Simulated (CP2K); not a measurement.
# Core excitations of propylene carbonate

Wanted: line positions and strengths at the C K edge of propylene carbonate.

Method: linear-response TDDFT with core-valence separation, all-electron GAPW, in CP2K 2026.2.

## (1) The starting structure

Bond lengths: C1–C2 1.515 Å, C2–C3 1.499 Å, C3–O4 1.417 Å, O4–C5 1.367 Å, C5–O6 1.219 Å, C2–O7 1.418 Å, C5–O7 1.367 Å, C1–H8 1.096 Å, C1–H9 1.095 Å, C1–H10 1.094 Å, C2–H11 1.097 Å, C3–H12 1.094 Å, C3–H13 1.096 Å. Angles: C1–C2–C3 113.6°, C1–C2–O7 110.8°, C1–C2–H11 110.1°, C3–C2–O7 102.4°, C3–C2–H11 111.5°, O7–C2–H11 108.0°, C2–C1–H8 111.2°, C2–C1–H9 110.3°, C2–C1–H10 111.2°, H8–C1–H9 106.5°, H8–C1–H10 108.8°, H9–C1–H10 108.7°, C2–C3–O4 102.5°, C2–C3–H12 112.4°.

## (2) Relaxing the start structure

The start structure is a rough guess, built from the bonding pattern.

run.inp

```
&GLOBAL
  PROJECT mol
  RUN_TYPE GEO_OPT
  PRINT_LEVEL LOW
  PREFERRED_DIAG_LIBRARY SCALAPACK
&END GLOBAL
&MOTION
  &GEO_OPT
    OPTIMIZER BFGS
    MAX_ITER 60
    MAX_FORCE 6.0E-4
    MAX_DR 6.0E-3
    RMS_DR 3.0E-3
  &END GEO_OPT
&END MOTION
&FORCE_EVAL
  &DFT
    BASIS_SET_FILE_NAME BASIS_MOLOPT_UZH
    POTENTIAL_FILE_NAME POTENTIAL_UZH
    CHARGE 0
    &MGRID
      CUTOFF 320
      REL_CUTOFF 40
    &END MGRID
    &SCF
      EPS_SCF 1.0E-6
      MAX_SCF 60
    &END SCF
    &XC
      &XC_FUNCTIONAL PBE
      &END XC_FUNCTIONAL
    &END XC
  &END DFT
  &SUBSYS
    &CELL
      ABC 12 12 12
      PERIODIC XYZ
    &END CELL
    &TOPOLOGY
      &CENTER_COORDINATES
      &END CENTER_COORDINATES
    &END TOPOLOGY
    &COORD
      C     1.655000    0.054500    0.265700
      C     0.296900    0.135800   -0.400900
      C    -0.627500   -0.980500   -0.019100
      O    -1.905000   -0.391900   -0.187700
      C    -1.739200    0.952500   -0.001400
      O    -2.652600    1.750800    0.115600
      O    -0.412900    1.282200    0.039300
      H     1.561500    0.064300    1.357200
      H     2.261800    0.926000   -0.002200
      H     2.190300   -0.851200   -0.034400
      H     0.413900    0.207600   -1.489000
      H    -0.516300   -1.853700   -0.668200
      H    -0.526000   -1.296500    1.025100
    &END COORD
    &KIND C
      BASIS_SET TZV2P-MOLOPT-PBE-GTH-q4
      POTENTIAL GTH-PBE-q4
    &END KIND
    &KIND O
      BASIS_SET TZV2P-MOLOPT-PBE-GTH-q6
      POTENTIAL GTH-PBE-q6
    &END KIND
    &KIND H
      BASIS_SET TZV2P-MOLOPT-PBE-GTH-q1
      POTENTIAL GTH-PBE-q1
    &END KIND
  &END SUBSYS
&END FORCE_EVAL
```

Command:

```console
OMP_NUM_THREADS=2 cp2k.psmp -i run.inp -o run.out
```

Numbers of over 12 decimals in the logs are rounded to 6 here.

The log of the run:

```text
 [... set-up and first SCF ...]
    17 DIIS/Diag.  0.16E-05    1.1     0.00000075       -74.3991568314 -6.42E-12
  *** SCF run converged in    17 steps ***
  Electronic density on regular grids:        -40.0000000019       -0.0000000019
  Core density on regular grids:               39.9999999979       -0.0000000021
  Total charge density on r-space grids:       -0.0000000040
  Total charge density g-space grids:          -0.0000000040
  Overlap energy of the core charge distribution:               2.08837e-06
[...]
Total charge density on r-space grids:        0.0000000961
  Total charge density g-space grids:           0.0000000961
  Overlap energy of the core charge distribution:               2.12729e-06
  Self energy of the core charge distribution:               -186.389688
  Core Hamiltonian energy:                                     55.231833
  Hartree energy:                                              76.388109
  Exchange-correlation energy:                                -19.634465
  Total energy:                                               -74.404209
 ENERGY| Total FORCE_EVAL ( QS ) energy [hartree]            -74.404209
```

The job ended after 7.9 min (2 threads of Arm Neoverse V1, shared host; peak memory 1 GiB; 14 min of CPU time).

The optimisation converged. Bond lengths (Å): C1–C2 1.512, C2–C3 1.533, C2–O7 1.462, C3–O4 1.450, O4–C5 1.378, C5–O6 1.202, C5–O7 1.373, C–H 1.095 to 1.101.

## (3) C K edge, PBEh(45%), aug-cc-pVDZ

One atom of each bonding pattern is excited: C1 (bonded to C and 3 H), C2 (bonded to 2 C, O and H), C3 (bonded to C, O and 2 H) and C5 (bonded to 3 O).

run.inp

```
&GLOBAL
  PROJECT mol
  RUN_TYPE ENERGY
  PRINT_LEVEL LOW
  PREFERRED_DIAG_LIBRARY SCALAPACK
&END GLOBAL
&FORCE_EVAL
  &DFT
    BASIS_SET_FILE_NAME EMSL_BASIS_SETS
    POTENTIAL_FILE_NAME POTENTIAL
    AUTO_BASIS RI_XAS MEDIUM
    CHARGE 0
    &MGRID
      CUTOFF 300
      REL_CUTOFF 50
      NGRIDS 5
    &END MGRID
    &QS
      METHOD GAPW
    &END QS
    &POISSON
      PERIODIC NONE
      PSOLVER WAVELET
    &END POISSON
    &SCF
      SCF_GUESS ATOMIC
      EPS_SCF 1.0E-07
      MAX_SCF 60
    &END SCF
    &XC
      &XC_FUNCTIONAL
        &HYB_GGA_XC_PBEH
          _BETA 0.45
        &END HYB_GGA_XC_PBEH
      &END XC_FUNCTIONAL
      &HF
        FRACTION 0.45
        &MEMORY
          MAX_MEMORY 6000
        &END MEMORY
      &END HF
    &END XC
    &XAS_TDP
      &DONOR_STATES
        DEFINE_EXCITED BY_INDEX
        ATOM_LIST 1 2 3 5
        STATE_TYPES 1s 1s 1s 1s
        N_SEARCH 7
        LOCALIZE
      &END DONOR_STATES
      TAMM_DANCOFF T
      N_EXCITED 30
      GRID C 150 200
      &KERNEL
        RI_REGION 3
        &XC_FUNCTIONAL
          &HYB_GGA_XC_PBEH
            _BETA 0.45
          &END HYB_GGA_XC_PBEH
        &END XC_FUNCTIONAL
        &EXACT_EXCHANGE
          FRACTION 0.45
        &END EXACT_EXCHANGE
      &END KERNEL
    &END XAS_TDP
    &LOCALIZE
    &END LOCALIZE
  &END DFT
  &SUBSYS
    &CELL
      ABC 13 13 13
      PERIODIC NONE
    &END CELL
    &TOPOLOGY
      &CENTER_COORDINATES
      &END CENTER_COORDINATES
    &END TOPOLOGY
    &COORD
      C     1.645085    0.058038    0.402571
      C     0.356833    0.148951   -0.384248
      C    -0.627541   -1.008274   -0.176709
      O    -1.930347   -0.373543   -0.214463
      C    -1.759887    0.975800    0.007241
      O    -2.659694    1.761285    0.144375
      O    -0.427266    1.303946    0.050718
      H     1.441414   -0.065379    1.474201
      H     2.252658    0.959841    0.260167
      H     2.232386   -0.804210    0.056097
      H     0.563142    0.296826   -1.456042
      H    -0.586514   -1.763687   -0.968790
      H    -0.500269   -1.489594    0.804880
    &END COORD
    &KIND C
      BASIS_SET aug-cc-pVDZ
      POTENTIAL ALL
    &END KIND
    &KIND O
      BASIS_SET aug-cc-pVDZ
      POTENTIAL ALL
    &END KIND
    &KIND H
      BASIS_SET aug-cc-pVDZ
      POTENTIAL ALL
    &END KIND
  &END SUBSYS
&END FORCE_EVAL
```

The log of the run:

```text
[banner, memory and clock lines left out]
 [... set-up lines ...]
 [... banner ...]
 TOTAL NUMBERS AND MAXIMUM NUMBERS
  Total number of            - Atomic kinds:                                   3
                             - Atoms:                                         13
                             - Shell sets:                                    86
                             - Shells:                                        93
                             - Primitive Cartesian functions:                161
                             - Cartesian basis functions:                    229
                             - Spherical basis functions:                    215
  Maximum angular momentum of the orbital basis functions:                     2
 SCF PARAMETERS         Density guess:                                    ATOMIC
                        max_scf:                                              60
                        max_scf_history:                                       0
                        max_diis:                                              4
                        eps_scf:                                        1.00E-07
                        eps_scf_history:                                0.00E+00
                        eps_diis:                                       1.00E-01
                        eps_eigval:                                     1.00E-05
                        level_shift [a.u.]:                             0.000000
                        Mixing method:                           DIRECT_P_MIXING
                        No outer SCF
 Extrapolation method: initial_guess
 Number of electrons:                                                         54
 Number of occupied orbitals:                                                 27
 Number of molecular orbitals:                                                27
 Number of orbital functions:                                                215
 Number of independent orbital functions:                                    215
 SCF WAVEFUNCTION OPTIMIZATION
  Step     Update method      Time    Convergence         Total energy    Change
     1 P_Mix/Diag. 0.40E+00   22.4     0.64462433      -383.2395126353 -3.83E+02
     2 P_Mix/Diag. 0.40E+00    3.9     0.35927496      -382.2449775940  9.95E-01
     3 P_Mix/Diag. 0.40E+00    3.9     0.18033015      -381.8032112989  4.42E-01
     4 P_Mix/Diag. 0.40E+00    3.9     0.11296650      -381.5970380574  2.06E-01
     5 P_Mix/Diag. 0.40E+00    3.9     0.07064807      -381.4951816187  1.02E-01
     6 DIIS/Diag.  0.42E-02    3.9     0.04806189      -381.4421725957  5.30E-02
     7 DIIS/Diag.  0.15E-02    3.9     0.00028026      -381.3747444940  6.74E-02
     8 DIIS/Diag.  0.18E-02    3.9     0.00147650      -381.3747418951  2.60E-06
     9 DIIS/Diag.  0.75E-03    3.9     0.00048143      -381.3747500923 -8.20E-06
    10 DIIS/Diag.  0.22E-03    3.9     0.00010184      -381.3747506212 -5.29E-07
    11 DIIS/Diag.  0.81E-04    3.8     0.00004612      -381.3747506553 -3.41E-08
    12 DIIS/Diag.  0.38E-04    3.9     0.00001065      -381.3747506574 -2.10E-09
    13 DIIS/Diag.  0.48E-05    3.9     0.00000246      -381.3747506580 -6.37E-10
    14 DIIS/Diag.  0.27E-05    3.9     0.00000117      -381.3747506581 -3.47E-11
    15 DIIS/Diag.  0.18E-05    3.9     0.00000062      -381.3747506581 -7.16E-12
    16 DIIS/Diag.  0.97E-06    3.9     0.00000054      -381.3747506581 -1.71E-12
    17 DIIS/Diag.  0.79E-06    3.9     0.00000024      -381.3747506581 -4.55E-13
    18 DIIS/Diag.  0.13E-06    3.9     0.00000004      -381.3747506581  1.14E-13
  *** SCF run converged in    18 steps ***
  Electronic density on regular grids:        -40.9893774328       13.0106225672
  Core density on regular grids:               54.0000000000       -0.0000000000
  Hard and soft densities (Lebedev):         -254.2434615019     -241.2328382875
  Total Rho_soft + Rho1_hard - Rho1_soft      -54.0000006473
  Total charge density (r-space):              -0.0000006473
  Total Rho_soft + Rho0_soft (g-space):        -0.0000007497
  Overlap energy of the core charge distribution:               6.72174e-06
  Self energy of the core charge distribution:               -343.644191
  Core Hamiltonian energy:                                    -45.935888
  Hartree energy:                                             114.300449
  Exchange-correlation energy:                                -11.964886
  Hartree-Fock Exchange energy:                               -21.386147
  GAPW| Exc from hard and soft atomic rho1:                   -15.946963
  GAPW| local Eh = 1 center integrals:                        -56.797131
  Total energy:                                              -381.374751
  !===========================================================================!
  !                              XAS TDP                                      !
  !    Starting TDDFPT driven X-rays absorption spectroscopy calculations     !
  !===========================================================================!
  # Create and initialize the XAS_TDP environment
 LOCALIZE| The spread relative to a set of orbitals is computed
 LOCALIZE| Orbitals to be localized: Those with index between          1 and        7
 LOCALIZE| Spread defined by the Berry phase operator
 LOCALIZE| Optimal unitary transformation generated by Jacobi algorithm
  XAS_TDP| Reference calculation: Restricted Closed-Shell Kohn-Sham
  XAS_TDP| Tamm-Dancoff Approximation (TDA): On
  XAS_TDP| Transition Dipole Representation: VELOCITY
  XAS_TDP| EPS_PGF_XAS: 1.0E-05 (= EPS_PGF_ORB)
  XAS_TDP| EPS_FILTER: 1.0E-10
  XAS_TDP| Radial Grid(s) Info: Kind,  na,  nr
                                   C, 150, 200
  XAS_TDP| RI Region's Radius:  3.00 Ang
  XAS_TDP| XC Kernel Functional(s) used for the kernel:
 [... set-up lines ...]
  XAS_TDP| Exact Exchange Kernel: Yes
  EXACT_EXCHANGE| Scale: 0.450
  EXACT_EXCHANGE| Potential : Coulomb
  EXACT_EXCHANGE| EPS_SCREENING: 1.0E-08
  XAS_TDP| Overlap matrix occupation:  1.00
  # Localizing core orbitals for better identification
    Spread Functional     sum_in -w_i ln(|z_in|^2)    sum_in w_i(1-|z_in|^2)
                          sum_in w_i(1-|z_in|^2)/n
    Initial Spread (Berry) :                 0.5612785057        0.5607482914
                                             0.0801068988
    Localization by iterative Jacobi rotation
    Localization  for spin   1 converged in      2 iterations
    Spread Functional     sum_in -w_i ln(|z_in|^2)    sum_in w_i(1-|z_in|^2)
                          sum_in w_i(1-|z_in|^2)/n
    Total Spread (Berry) :                   0.5540123363        0.5534969524
                                             0.0790709932
  # Diagonalize localized MOs wrt the KS matrix in the subspace of each excited
    atom for better donor state identification.
  # Assign the relevant subset of the    7  lowest energy MOs to excited atoms
                    Associated    Associated        Distance to   MO spread (Ang^2)
  Spin  MO index    atom index     atom kind    MO center (Ang)   -w_i ln(|z_ij|^2)
     1         4             5             C          3.315E-05           2.754E-02
     1         5             2             C          9.004E-05           2.754E-02
     1         6             3             C          9.506E-05           2.755E-02
     1         7             1             C          8.496E-06           2.757E-02
  # Integrating the xc kernel on the atomic grids ...
      Excited atom, natoms in RI_REGION:
                 1                    9
                 2                   12
                 3                   11
                 5                    8
  # Computing the RI 3-center Coulomb integrals ...
  # Computing the RI 3-center Exchange integrals for batch    1(/   2) of 2 atoms of kind: C
  # Start of calculations for donor state of type 1s for atom   2 of kind C
    The following localized MO(s) have been associated with the donor state(s)
    based on the overlap with the components of a minimal STO basis:
                                             Spin   MO index     overlap(sum)
                                                1          5          0.99099
    The next best overlap for spin 1 is 0.00000 for MO with index    1
    Mulliken population analysis retricted to the associated MO(s) yields:
                                                  Spin  MO index     charge
                                                     1         5      0.991
    Calculations done:
    First singlet XAS excitation energy (eV):                285.362573
  # Start of calculations for donor state of type 1s for atom   3 of kind C
    The following localized MO(s) have been associated with the donor state(s)
    based on the overlap with the components of a minimal STO basis:
                                             Spin   MO index     overlap(sum)
                                                1          6          0.99314
    The next best overlap for spin 1 is 0.00000 for MO with index    1
    Mulliken population analysis retricted to the associated MO(s) yields:
                                                  Spin  MO index     charge
                                                     1         6      0.993
    Calculations done:
    First singlet XAS excitation energy (eV):                285.054564
  # Computing the RI 3-center Exchange integrals for batch    2(/   2) of 2 atoms of kind: C
  # Start of calculations for donor state of type 1s for atom   1 of kind C
    The following localized MO(s) have been associated with the donor state(s)
    based on the overlap with the components of a minimal STO basis:
                                             Spin   MO index     overlap(sum)
                                                1          7          0.99052
    The next best overlap for spin 1 is 0.00000 for MO with index    1
    Mulliken population analysis retricted to the associated MO(s) yields:
                                                  Spin  MO index     charge
                                                     1         7      0.990
    Calculations done:
    First singlet XAS excitation energy (eV):                283.996732
  # Start of calculations for donor state of type 1s for atom   5 of kind C
    The following localized MO(s) have been associated with the donor state(s)
    based on the overlap with the components of a minimal STO basis:
                                             Spin   MO index     overlap(sum)
                                                1          4          1.00417
    The next best overlap for spin 1 is 0.00000 for MO with index    1
    Mulliken population analysis retricted to the associated MO(s) yields:
                                                  Spin  MO index     charge
                                                     1         4      1.005
    Calculations done:
    First singlet XAS excitation energy (eV):                285.157808
  !===========================================================================!
  !     End of TDDFPT driven X-rays absorption spectroscopy calculations      !
  !===========================================================================!
 ENERGY| Total FORCE_EVAL ( QS ) energy [hartree]           -381.374751
```

The job ended after 1.8 min (2 threads; peak memory 2.4 GiB; 3.3 min of CPU time).

215 basis functions. The leading line of an atom is its first one with 35 % of the strongest within 2.5 eV of its lowest line over the strength cut. The first lines with a strength over 0.0015, states within 0.01 eV together:

| atom | energy (eV) | states | strength, one atom |
| --- | --- | --- | --- |
| C1 (bonded to C and 3 H) | 284.00 | 1 | 0.0078 |
|  | 284.71 | 1 | 0.0202 |
|  | 284.86 | 1 | 0.0229 |
|  | 285.14 | 1 | 0.0032 |
|  | 285.80 | 1 | 0.0064 |
|  | 285.99 | 1 | 0.0041 |
|  | 286.29 | 1 | 0.0029 |
| C2 (bonded to 2 C, O and H) | 285.36 | 1 | 0.0519 |
|  | 286.04 | 1 | 0.0170 |
|  | 286.94 | 1 | 0.0063 |
|  | 287.16 | 1 | 0.0075 |
|  | 287.50 | 1 | 0.0026 |
|  | 288.09 | 1 | 0.0015 |
|  | 288.20 | 1 | 0.0069 |
| C3 (bonded to C, O and 2 H) | 285.06 | 1 | 0.0442 |
|  | 285.77 | 1 | 0.0116 |
|  | 286.22 | 1 | 0.0250 |
|  | 287.07 | 1 | 0.0035 |
|  | 287.20 | 1 | 0.0047 |
|  | 287.53 | 1 | 0.0048 |
|  | 287.86 | 1 | 0.0051 |
| C5 (bonded to 3 O) | 285.16 | 1 | 0.0832 |
|  | 289.04 | 1 | 0.0018 |
|  | 289.65 | 1 | 0.0023 |
|  | 290.79 | 1 | 0.0089 |
|  | 290.93 | 1 | 0.0126 |
|  | 291.08 | 1 | 0.0025 |
|  | 291.14 | 1 | 0.0041 |

On this uncorrected scale the thresholds (GW2X ionisation energy less its shift, from the run below) lie at C1 286.5, C2 288.5, C3 288.3 and C5 291.0 eV; lines above them are discretised continuum.

Broadened with Gaussians of full width 0.5 eV, alike atoms added (oscillator strength per eV; rows of zeros left out):

| E (eV) | sum | C1 | C2 | C3 |
| --- | --- | --- | --- | --- |
| 283.50 | 0.001 | 0.001 | 0.000 | 0.000 |
| 283.75 | 0.007 | 0.007 | 0.000 | 0.000 |
| 284.00 | 0.015 | 0.015 | 0.000 | 0.000 |
| 284.25 | 0.012 | 0.011 | 0.000 | 0.000 |
| 284.50 | 0.038 | 0.034 | 0.000 | 0.003 |
| 284.75 | 0.132 | 0.076 | 0.002 | 0.030 |
| 285.00 | 0.276 | 0.054 | 0.023 | 0.080 |
| 285.25 | 0.298 | 0.016 | 0.085 | 0.056 |
| 285.50 | 0.152 | 0.009 | 0.081 | 0.019 |
| 285.75 | 0.078 | 0.018 | 0.032 | 0.026 |
| 286.00 | 0.090 | 0.018 | 0.033 | 0.039 |
| 286.25 | 0.078 | 0.011 | 0.019 | 0.048 |
| 286.50 | 0.030 | 0.005 | 0.004 | 0.020 |
| 286.75 | 0.024 | 0.009 | 0.010 | 0.005 |
| 287.00 | 0.070 | 0.035 | 0.022 | 0.012 |
| 287.25 | 0.094 | 0.057 | 0.020 | 0.017 |
| 287.50 | 0.065 | 0.039 | 0.010 | 0.016 |
| 287.75 | 0.046 | 0.022 | 0.006 | 0.018 |
| 288.00 | 0.050 | 0.018 | 0.013 | 0.020 |
| 288.25 | 0.068 | 0.017 | 0.026 | 0.026 |
| 288.50 | 0.091 | 0.021 | 0.039 | 0.031 |
| 288.75 | 0.089 | 0.017 | 0.039 | 0.031 |
| 289.00 | 0.088 | 0.014 | 0.038 | 0.033 |
| 289.25 | 0.083 | 0.013 | 0.037 | 0.029 |
| 289.50 | 0.061 | 0.009 | 0.022 | 0.026 |
| 289.75 | 0.040 | 0.005 | 0.014 | 0.017 |
| 290.00 | 0.035 | 0.002 | 0.014 | 0.015 |
| 290.25 | 0.032 | 0.000 | 0.013 | 0.016 |
| 290.50 | 0.034 | 0.000 | 0.012 | 0.011 |
| 290.75 | 0.057 | 0.001 | 0.012 | 0.005 |

(Continued in part 2 of 2.)

[Banner, clock and machine lines of the logs are left out without a mark of their own.]

[Logs are printed without paths, hosts, clocks, repeated set-up lines and the standing remarks that a program may print on its own settings, such as how far it seeks lower states.]

[Hosts, paths, dates, database ids (printed as entryN), source tags and the programs' standing remarks are cut or masked in the printed files.]
